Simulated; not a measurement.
# H-type WSSe bilayer (3R stacking) in a perpendicular field, part 3 of 4

Wanted: the out-of-plane response of the H-type WSSe bilayer (3R stacking). A positive field points along +c.

Plane-wave DFT, PBE-D4, built-in PAW (set soft_1); PAW set soft_1 (the session's first sound run).

So far. Step 8 (Single point, field 0.3 V/Å): The dipole is 0.0953 e·Å, 0.160 e·Å from its value without field, and the gap 0.873 eV.

## (9) Response, atoms held

This step: plane-wave DFT, PBE-D4, built-in PAW (set soft_1); response to a field along the normal, atoms held; PAW set soft_1.

The dipoles give the slope, and the difference of two potentials shows where the field is screened.

This step gave:

```yaml
equivalent_conductor_thickness_p_eps_0ae: 10.76 Å
distance_between_the_outer_atoms: 9.479 Å
```

Dipole of the cell against applied field:

| applied field (V/Å) | dipole of the cell (e·Å) |
| --- | --- |
| -0.050 | -0.0915 |
| 0.000 | -0.0648 |
| 0.050 | -0.0382 |
| 0.100 | -0.0115 |
| 0.200 | 0.0419 |
| 0.300 | 0.0953 |

Local field over the applied field, running mean. From the potentials at -0.05 and 0.05 V/Å; running mean over 2.5 Å. The local field over applied field by z:

| z (Å) | local field over applied field |
| --- | --- |
| 4.5 | 0.998 |
| 5.0 | 0.995 |
| 5.5 | 0.985 |
| 6.0 | 0.960 |
| 6.5 | 0.900 |
| 7.0 | 0.783 |
| 7.5 | 0.621 |
| 8.0 | 0.444 |
| 8.5 | 0.272 |
| 9.0 | 0.138 |
| 9.5 | 0.0702 |
| 10.0 | 0.0444 |
| 10.5 | 0.0354 |
| 11.0 | 0.0440 |
| 11.5 | 0.0633 |
| 12.0 | 0.101 |
| 12.5 | 0.169 |
| 13.0 | 0.235 |
| 13.5 | 0.265 |
| 14.0 | 0.258 |
| 14.5 | 0.213 |
| 15.0 | 0.137 |
| 15.5 | 0.0764 |
| 16.0 | 0.0489 |
| 16.5 | 0.0383 |
| 17.0 | 0.0394 |
| 17.5 | 0.0585 |
| 18.0 | 0.0947 |
| 18.5 | 0.183 |
| 19.0 | 0.329 |
| 19.5 | 0.505 |
| 20.0 | 0.677 |
| 20.5 | 0.828 |
| 21.0 | 0.926 |
| 21.5 | 0.972 |
| 22.0 | 0.990 |
| 22.5 | 0.997 |
| 23.0 | 0.999 |

Electrons, planar mean, per unit field. The induced electron density by z:

| z (Å) | induced electron density (e/Å³ per V/Å) |
| --- | --- |
| 4.5 | 7.1e-6 |
| 5.0 | 2.2e-5 |
| 5.5 | 6.6e-5 |
| 6.0 | 1.9e-4 |
| 6.5 | 5.1e-4 |
| 7.0 | 0.00127 |
| 7.5 | 0.00269 |
| 8.0 | 0.00356 |
| 8.5 | 0.00150 |
| 9.0 | 8.6e-4 |
| 9.5 | 4.7e-4 |
| 10.0 | -8.1e-4 |
| 10.5 | -3.3e-6 |
| 11.0 | 3.3e-4 |
| 11.5 | 1.3e-4 |
| 12.0 | -7.4e-4 |
| 12.5 | -8.7e-4 |
| 13.0 | -0.00200 |
| 13.5 | -7.7e-4 |
| 14.0 | 0.00146 |
| 14.5 | 0.00174 |
| 15.0 | 8.5e-4 |
| 15.5 | 5.7e-4 |
| 16.0 | -3.3e-4 |
| 16.5 | -4.3e-4 |
| 17.0 | 1.9e-4 |
| 17.5 | 3.7e-4 |
| 18.0 | -4.3e-4 |
| 18.5 | -9.6e-4 |
| 19.0 | -0.00216 |
| 19.5 | -0.00358 |
| 20.0 | -0.00222 |
| 20.5 | -9.4e-4 |
| 21.0 | -3.6e-4 |
| 21.5 | -1.3e-4 |
| 22.0 | -4.3e-5 |
| 22.5 | -1.4e-5 |
| 23.0 | -4.5e-6 |

The smaller of the gaps on the path and on the k-mesh, counted as 0 under 0.03 eV. The gap by applied field:

| applied field (V/Å) | gap (eV) |
| --- | --- |
| -0.050 | 1.10 |
| 0.000 | 1.07 |
| 0.050 | 1.04 |
| 0.100 | 1.01 |
| 0.200 | 0.943 |
| 0.300 | 0.873 |

By hand: between -0.05 and 0.05 V/Å the dipole changes by 0.05332 e·Å, a slope of 0.5332 e·Å²/V. A perfect conductor of thickness t has p = ε₀AEt, so t = 180.95 × 0.5332 / 8.972 = 10.75 Å (e/ε₀ = 180.95 V·Å, A in Å²).

The induced dipole is that of a conductor 10.76 Å thick.

## (10) Same geometry, cutoff 420 eV, functional LDA

This step: plane-wave DFT, LDA, built-in PAW (set soft_1); PAW set soft_1.

The geometry is kept and the functional is LDA; other changes against the main runs: SCF threshold 1.0e-10 → 1.0e-09 eV, k-mesh 18×18×1 → 6×6×1 and no dispersion term, which doesn't act on the electrons.

File input.yaml:

```yaml
crystal:
  lattice:
    - [3.2186729926, 0.0, 0.0]
    - [-1.6093364963, 2.787452578, 0.0]
    - [0.0, 0.0, 27.4790634181]
  atoms:
    - { symbol: Se, position: [0.3333333333, 0.6666666667, 0.3275220797] }
    - { symbol: W, position: [0.0, 0.0, 0.3900730178] }
    - { symbol: S, position: [0.3333333333, 0.6666666667, 0.4460990153] }
    - { symbol: Se, position: [0.6666666667, 0.3333333333, 0.553855162] }
    - { symbol: W, position: [0.3333333333, 0.6666666667, 0.6163449316] }
    - { symbol: S, position: [0.6666666667, 0.3333333333, 0.6724779203] }
kpoints:
  mp_grid: { grid: [6, 6, 1] }
hamiltonian:
  xc: lda
  pseudopotentials: { kind: paw, paw: { folder: soft_1 }, xc_functional: pbe }
scf:
  occupations: { method: fermi_dirac, width: 0.02585 }
  convergence: { dr2_threshold: 1.0e-09 }
efield:
  axis: 3
  dipole_correction: true
  ramp_position: 0.9545
  ramp_width: 0.0855
  amplitude: 0.1
output:
  write_potential: true
  write_density: true
  volumetric_format: npy
```

The run is started by

```sh
$ dft run input.yaml --threads 4 --pin off --max-ram 6144MiB --backend cpu --events-out ev --progress --plain --runs-dir out
```

Numbers of over 12 decimals in the logs are rounded to 6 here.

The log of the run:

```text
[...]
Crystal: 6 atoms, lattice volume = 246.539 Å³
Basis set: ecut = 420 eV, 4915 PW (Γ)
Bands: 44, of which v1, the nominal top of the filled ones, is band 36 counted from 1 (35 counted from 0)
Symmetry: 6 space group operations
[...]
k-points: 7 of 36 (time reversal used)
[...]
SCF iter   1: F=—  HF=-32772.186746 eV  |F-HF|=—  |Δ(HF+E_count)|=         —  Δρ=2.64e-2  dr2=2.69e0  ethr=3.10e-3  p=0.058 e·Å  D=4.29e-2 V/Å  ΔV_dip=-1.18 eV  dr2_dipole=2.38e-1  V_vac-E_F(+/−)=6.51/5.24 eV  ⟨swp⟩=12.0  Hψ=1591  notcnv=0
[...]
SCF iter  15: F=-32771.344185 eV  HF=-32771.344185 eV  |F-HF|=0.00e0  |Δ(HF+E_count)|=  4.80e-10  Δρ=1.67e-7  dr2=1.08e-10  ethr=1.39e-12  p=-0.007 e·Å  D=-5.38e-3 V/Å  ΔV_dip=0.15 eV  dr2_dipole=7.28e-15  V_vac-E_F(+/−)=6.02/3.42 eV  ⟨swp⟩=11.4  Hψ=958  notcnv=0
SCF 1 converged in 15 iterations: F = -32771.344185 eV  dr2 = 1.08e-10
[...]
SCF converged after 15 iterations
Free energy (F): -32771.344185 eV
[...]
Internal energy: -32771.344185 eV  (E = F + TS)
E sigma→0 (E₀):  -32771.344185 eV
Fermi energy:    3.128805 eV
Dipole field:    D = -0.005375 V/Å  (p = -0.007324 e·Å, saw-weighted, corrected)
Work function:   not extracted (applied field tilts the vacuum); planar V_es + V_field profile in the machine report
[...]
--- Band table (eV; the first three rows and the last of 7) ---
  k-point 0: bands = [... 32 lower, 1.3091, 1.3091, 1.9693, 2.6547, 4.8656, 4.8656, 5.1207, 5.1207, ... 4 higher]
  k-point 1: bands = [... 32 lower, 0.8826, 1.0636, 1.7287, 2.1567, 4.0814, 4.6194, 4.6659, 5.0667, ... 4 higher]
  k-point 2: bands = [... 32 lower, 0.6897, 0.8952, 1.3015, 1.3658, 4.1418, 4.3900, 4.8051, 5.0093, ... 4 higher]
  k-point 6: bands = [... 32 lower, -0.2975, 0.1452, 1.9087, 2.5054, 3.7021, 4.3187, 4.8704, 5.4528, ... 4 higher]
```

Run time: 2.6 s. Hardware: 4 threads of Arm Neoverse V2, shared host; peak memory 0.54 GiB; 9.5 s of CPU time.

This step gave:

* dipole along the normal: -0.007324 e·Å

The dipole is -0.00732 e·Å.

## (11) Same geometry, cutoff 420 eV, functional LDA (run 2)

The same run in the opposite field.

input.yaml, as its differences from that of step 10:

```diff
@@ -25,3 +25,3 @@
   ramp_width: 0.0855
-  amplitude: 0.1
+  amplitude: -0.1
 output:
```

The log of the run:

```text
[...]
Crystal: 6 atoms, lattice volume = 246.539 Å³
Basis set: ecut = 420 eV, 4915 PW (Γ)
Bands: 44, of which v1, the nominal top of the filled ones, is band 36 counted from 1 (35 counted from 0)
Symmetry: 6 space group operations
[...]
k-points: 7 of 36 (time reversal used)
[...]
k-point 0: bands = [... 32 lower, 1.2304, 1.2304, 1.9547, 2.6185, 4.9354, 4.9354, 5.2084, 5.2084, ... 4 higher]
  k-point 1: bands = [... 32 lower, 0.8082, 1.0395, 1.7510, 2.0765, 4.1658, 4.6249, 4.7417, 5.0528, ... 4 higher]
  k-point 2: bands = [... 32 lower, 0.7719, 0.9297, 1.2251, 1.2763, 4.2169, 4.4677, 4.7689, 4.9313, ... 4 higher]
  k-point 6: bands = [... 32 lower, -0.2585, 0.0607, 1.9888, 2.4264, 3.7809, 4.2382, 4.9401, 5.3744, ... 4 higher]
[key lines of the parts left out:]
SCF converged after 15 iterations
Free energy (F): -32771.356361 eV
Fermi energy:    3.145663 eV
Dipole field:    D = -0.083977 V/Å  (p = -0.114415 e·Å, saw-weighted, corrected)
```

It took 2.6 s on 4 threads; peak memory 0.54 GiB; 9.4 s of CPU time.

The dipole is -0.114 e·Å.

## (12) Response at this level

This step: plane-wave DFT, LDA, built-in PAW (set soft_1); response to a field along the normal, atoms held; PAW set soft_1.

The two signs of the field give the slope at this level.

This step gave:

* equivalent conductor thickness p/(ε₀AE): 10.80 Å

The induced dipole is that of a conductor 10.80 Å thick.

## (13) Same geometry, cutoff 420 eV, functional PBE

This step: plane-wave DFT, PBE, built-in PAW (set soft_1); PAW set soft_1.

The geometry is kept and the functional is PBE; other changes against the main runs: SCF threshold 1.0e-10 → 1.0e-09 eV, k-mesh 18×18×1 → 6×6×1 and no dispersion term, which doesn't act on the electrons.

input.yaml, as its differences from that of step 11:

```diff
@@ -15,4 +15,4 @@
 hamiltonian:
-  xc: lda
-  pseudopotentials: { kind: paw, paw: { folder: soft_1 }, xc_functional: pbe }
+  xc: pbe
+  pseudopotentials: { kind: paw, paw: { folder: soft_1 } }
 scf:
@@ -25,3 +25,3 @@
   ramp_width: 0.0855
-  amplitude: -0.1
+  amplitude: 0.1
 output:
```

The log of the run:

```text
[...]
Crystal: 6 atoms, lattice volume = 246.539 Å³
Basis set: ecut = 420 eV, 4915 PW (Γ)
Bands: 44, of which v1, the nominal top of the filled ones, is band 36 counted from 1 (35 counted from 0)
Symmetry: 6 space group operations
[...]
k-points: 7 of 36 (time reversal used)
[...]
k-point 0: bands = [... 32 lower, 1.6053, 1.6053, 2.2415, 2.9395, 5.1242, 5.1242, 5.3895, 5.3895, ... 4 higher]
  k-point 1: bands = [... 32 lower, 1.1789, 1.3331, 1.9752, 2.4532, 4.3800, 4.9293, 4.9363, 5.3696, ... 4 higher]
  k-point 2: bands = [... 32 lower, 0.9216, 1.1445, 1.5731, 1.6594, 4.4432, 4.6734, 5.1406, 5.3331, ... 4 higher]
  k-point 6: bands = [... 32 lower, -0.0714, 0.4050, 2.1789, 2.8180, 3.9895, 4.6479, 5.1870, 5.8133, ... 4 higher]
[key lines of the parts left out:]
SCF converged after 14 iterations
Free energy (F): -33518.152640 eV
Fermi energy:    3.422436 eV
Dipole field:    D = -0.008176 V/Å  (p = -0.011140 e·Å, saw-weighted, corrected)
```

The job ended after 2.5 s (4 threads; peak memory 0.54 GiB).

The dipole is -0.0111 e·Å.

## (14) Same geometry, cutoff 420 eV, functional PBE (run 2)

The same run in the opposite field.

input.yaml, as its differences from that of step 13:

```diff
@@ -25,3 +25,3 @@
   ramp_width: 0.0855
-  amplitude: 0.1
+  amplitude: -0.1
 output:
```

The log of the run:

```text
[...]
Crystal: 6 atoms, lattice volume = 246.539 Å³
Basis set: ecut = 420 eV, 4915 PW (Γ)
Bands: 44, of which v1, the nominal top of the filled ones, is band 36 counted from 1 (35 counted from 0)
Symmetry: 6 space group operations
[...]
k-points: 7 of 36 (time reversal used)
[...]
k-point 0: bands = [... 32 lower, 1.5242, 1.5242, 2.2347, 2.8972, 5.1973, 5.1973, 5.4812, 5.4812, ... 4 higher]
  k-point 1: bands = [... 32 lower, 1.1021, 1.3047, 2.0028, 2.3695, 4.4692, 4.9463, 5.0088, 5.3533, ... 4 higher]
  k-point 2: bands = [... 32 lower, 1.0076, 1.1812, 1.4944, 1.5680, 4.5236, 4.7548, 5.1010, 5.2525, ... 4 higher]
  k-point 6: bands = [... 32 lower, -0.0337, 0.3187, 2.2625, 2.7368, 4.0719, 4.5651, 5.2610, 5.7327, ... 4 higher]
[key lines of the parts left out:]
SCF converged after 14 iterations
Free energy (F): -33518.165540 eV
Fermi energy:    3.439011 eV
Dipole field:    D = -0.086479 V/Å  (p = -0.117824 e·Å, saw-weighted, corrected)
```

It took 2.5 s on 4 threads; peak memory 0.55 GiB; 9.1 s of CPU time.

The dipole is -0.118 e·Å.

## (15) Response at this level

This step: plane-wave DFT, PBE, built-in PAW (set soft_1); response to a field along the normal, atoms held; PAW set soft_1.

The induced dipole is that of a conductor 10.76 Å thick.

## (16) Same geometry, cutoff 500 eV, functional r2SCAN

This step: plane-wave DFT, r2SCAN, built-in PAW (set soft_1); PAW set soft_1.

The geometry is kept and the functional is r2SCAN; other changes against the main runs: SCF threshold 1.0e-10 → 1.0e-09 eV, cutoff 420 → 500, k-mesh 18×18×1 → 6×6×1 and no dispersion term, which doesn't act on the electrons.

input.yaml, as its differences from that of step 14:

```diff
@@ -15,3 +15,3 @@
 hamiltonian:
-  xc: pbe
+  xc: r2scan
   pseudopotentials: { kind: paw, paw: { folder: soft_1 } }
@@ -25,3 +25,3 @@
   ramp_width: 0.0855
-  amplitude: -0.1
+  amplitude: 0.1
 output:
```

The log of the run:

```text
[...]
Crystal: 6 atoms, lattice volume = 246.539 Å³
Basis set: ecut = 500 eV, 6215 PW (Γ), exchange–correlation on 96×96×864 points (64 copies of the dense FFT grid, shifted against one another)
Bands: 44, of which v1, the nominal top of the filled ones, is band 36 counted from 1 (35 counted from 0)
Symmetry: 6 space group operations
[...]
k-points: 7 of 36 (time reversal used)
[...]
k-point 0: bands = [... 32 lower, 1.3338, 1.3338, 2.0481, 2.7753, 5.1081, 5.1081, 5.3305, 5.3305, ... 4 higher]
  k-point 1: bands = [... 32 lower, 0.8946, 1.0689, 1.7596, 2.2644, 4.3650, 4.8700, 4.9532, 5.3534, ... 4 higher]
  k-point 2: bands = [... 32 lower, 0.6127, 0.8935, 1.2758, 1.4370, 4.4133, 4.6143, 5.1368, 5.2863, ... 4 higher]
  k-point 6: bands = [... 32 lower, -0.4155, 0.0684, 1.9762, 2.6262, 3.9066, 4.5788, 5.2059, 5.8309, ... 4 higher]
[key lines of the parts left out:]
SCF converged after 14 iterations
Free energy (F): -33568.805305 eV
Fermi energy:    3.317515 eV
Dipole field:    D = -0.008594 V/Å  (p = -0.011709 e·Å, saw-weighted, corrected)
```

It took 6.8 s on 4 threads; peak memory 0.99 GiB; 26 s of CPU time.

The dipole is -0.0117 e·Å.

## (17) Same geometry, cutoff 500 eV, functional r2SCAN (run 2)

The same run in the opposite field.

input.yaml, as its differences from that of step 16:

```diff
@@ -25,3 +25,3 @@
   ramp_width: 0.0855
-  amplitude: 0.1
+  amplitude: -0.1
 output:
```

The log of the run:

```text
[...]
Crystal: 6 atoms, lattice volume = 246.539 Å³
Basis set: ecut = 500 eV, 6215 PW (Γ), exchange–correlation on 96×96×864 points (64 copies of the dense FFT grid, shifted against one another)
Bands: 44, of which v1, the nominal top of the filled ones, is band 36 counted from 1 (35 counted from 0)
Symmetry: 6 space group operations
[...]
k-points: 7 of 36 (time reversal used)
[...]
k-point 0: bands = [... 32 lower, 1.2459, 1.2459, 2.0441, 2.7294, 5.1858, 5.1858, 5.4281, 5.4281, ... 4 higher]
  k-point 1: bands = [... 32 lower, 0.8112, 1.0332, 1.7930, 2.1756, 4.4563, 4.9546, 4.9551, 5.3483, ... 4 higher]
  k-point 2: bands = [... 32 lower, 0.7042, 0.9407, 1.1908, 1.3390, 4.4969, 4.7011, 5.0877, 5.1994, ... 4 higher]
  k-point 6: bands = [... 32 lower, -0.3755, -0.0246, 2.0655, 2.5385, 3.9947, 4.4895, 5.2843, 5.7436, ... 4 higher]
[key lines of the parts left out:]
SCF converged after 14 iterations
Free energy (F): -33568.818201 eV
Fermi energy:    3.335171 eV
Dipole field:    D = -0.086050 V/Å  (p = -0.117240 e·Å, saw-weighted, corrected)
```

The job ended after 7 s (4 threads; peak memory 0.98 GiB).

The dipole is -0.117 e·Å.

## (18) Response at this level

This step: plane-wave DFT, r2SCAN, built-in PAW (set soft_1); response to a field along the normal, atoms held; PAW set soft_1.

The induced dipole is that of a conductor 10.64 Å thick.

## (19) Same geometry, cutoff 420 eV, functional HSE06

This step: plane-wave DFT, HSE06, built-in PAW (set soft_1); PAW set soft_1.

The geometry is kept and the functional is HSE06; other changes against the main runs: SCF threshold 1.0e-10 → 1.0e-09 eV, k-mesh 18×18×1 → 6×6×1 and no dispersion term, which doesn't act on the electrons.

input.yaml, as its differences from that of step 17:

```diff
@@ -15,3 +15,3 @@
 hamiltonian:
-  xc: r2scan
+  xc: hse06
   pseudopotentials: { kind: paw, paw: { folder: soft_1 } }
@@ -25,3 +25,3 @@
   ramp_width: 0.0855
-  amplitude: -0.1
+  amplitude: 0.1
 output:
```

The log of the run:

```text
[...]
Crystal: 6 atoms, lattice volume = 246.539 Å³
Basis set: ecut = 420 eV, 4915 PW (Γ)
Bands: 44, of which v1, the nominal top of the filled ones, is band 36 counted from 1 (35 counted from 0)
Symmetry: 6 space group operations
[...]
k-points: 7 of 36 (time reversal used)
[...]
k-point 1: bands = [... 32 lower, 0.5973, 0.7468, 1.4670, 2.0237, 4.5764, 5.1502, 5.2165, 5.6547]
  k-point 2: bands = [... 32 lower, 0.2691, 0.5345, 0.9828, 1.1200, 4.6396, 4.8868, 5.4111, 5.6104]
  k-point 6: bands = [... 32 lower, -0.8650, -0.3482, 1.7707, 2.4706, 4.0736, 4.7969, 5.5010, 6.1738]
  guard bands above this table: 4 of the run's 44 bands. The solve was not asked for them (output.publish_guard_bands: true or output.eigenvalues: true publishes all)
[key lines of the parts left out:]
Free energy (F): -33524.032221 eV
Fermi energy:    3.309633 eV
Dipole field:    D = -0.011346 V/Å  (p = -0.015459 e·Å, saw-weighted, corrected)
```

Elapsed: 30 s, on 4 threads; peak memory 3.2 GiB.

A gap read on the k-mesh alone can miss the band edges.

The dipole is -0.0155 e·Å.

## (20) Same geometry, cutoff 420 eV, functional HSE06 (run 2)

The same run in the opposite field.

input.yaml, as its differences from that of step 19:

```diff
@@ -25,3 +25,3 @@
   ramp_width: 0.0855
-  amplitude: 0.1
+  amplitude: -0.1
 output:
```

The log of the run:

```text
[...]
Crystal: 6 atoms, lattice volume = 246.539 Å³
Basis set: ecut = 420 eV, 4915 PW (Γ)
Bands: 44, of which v1, the nominal top of the filled ones, is band 36 counted from 1 (35 counted from 0)
Symmetry: 6 space group operations
[...]
k-points: 7 of 36 (time reversal used)
[...]
--- Band table (eV; the first three rows and the last of 7) ---
  k-point 0: bands = [... 32 lower, 0.9940, 0.9940, 1.7865, 2.5346, 5.4981, 5.4981, 5.7584, 5.7584]
  k-point 1: bands = [... 32 lower, 0.5095, 0.7076, 1.5027, 1.9325, 4.6763, 5.2191, 5.2404, 5.6476]
  k-point 2: bands = [... 32 lower, 0.3660, 0.5843, 0.8937, 1.0183, 4.7300, 4.9789, 5.3630, 5.5193]
  k-point 6: bands = [... 32 lower, -0.8223, -0.4439, 1.8653, 2.3787, 4.1668, 4.7030, 5.5846, 6.0839]
[...]
[key lines of the parts left out:]
Free energy (F): -33524.045813 eV
Fermi energy:    3.328994 eV
Dipole field:    D = -0.088403 V/Å  (p = -0.120446 e·Å, saw-weighted, corrected)
```

Wall time 30 s (4 threads); peak memory 3.2 GiB.

The dipole is -0.120 e·Å.

## (21) Side by side

Times are for 4 threads of Arm Neoverse V2, shared host. The series side by side:

| no. | functional | field | dipole along the normal (e·Å) | time | memory (GiB) |
| --- | --- | --- | --- | --- | --- |
| 1 | lda | 0.1 V/Å | -0.007324 | 2.6 s | 0.54 |
| 2 | lda | -0.1 V/Å | -0.1144 | 2.6 s | 0.54 |
| 3 | pbe | 0.1 V/Å | -0.01114 | 2.5 s | 0.54 |
| 4 | pbe | -0.1 V/Å | -0.1178 | 2.5 s | 0.55 |
| 5 | r2scan | 0.1 V/Å | -0.01171 | 6.8 s | 0.99 |
| 6 | r2scan | -0.1 V/Å | -0.1172 | 7 s | 0.98 |
| 7 | hse06 | 0.1 V/Å | -0.01546 | 30 s | 3.2 |
| 8 | hse06 | -0.1 V/Å | -0.1204 | 30 s | 3.2 |

## (22) Response at this level

This step: plane-wave DFT, HSE06, built-in PAW (set soft_1); response to a field along the normal, atoms held; PAW set soft_1.

The induced dipole is that of a conductor 10.59 Å thick.

(Part 3 of 4 ends here.)

[Logs are printed without paths, hosts, clocks, repeated set-up lines and the standing remarks that a program may print on its own settings, such as how far it seeks lower states.]

[Hosts, paths, dates, database ids (printed as entryN), source tags and the programs' standing remarks are cut or masked in the printed files.]

[Maps of the electrostatic potential energy from the program leave out the sawtooth potential of an applied field or a dipole correction, so their vacuum need not be flat; planar profiles and work functions include it.]
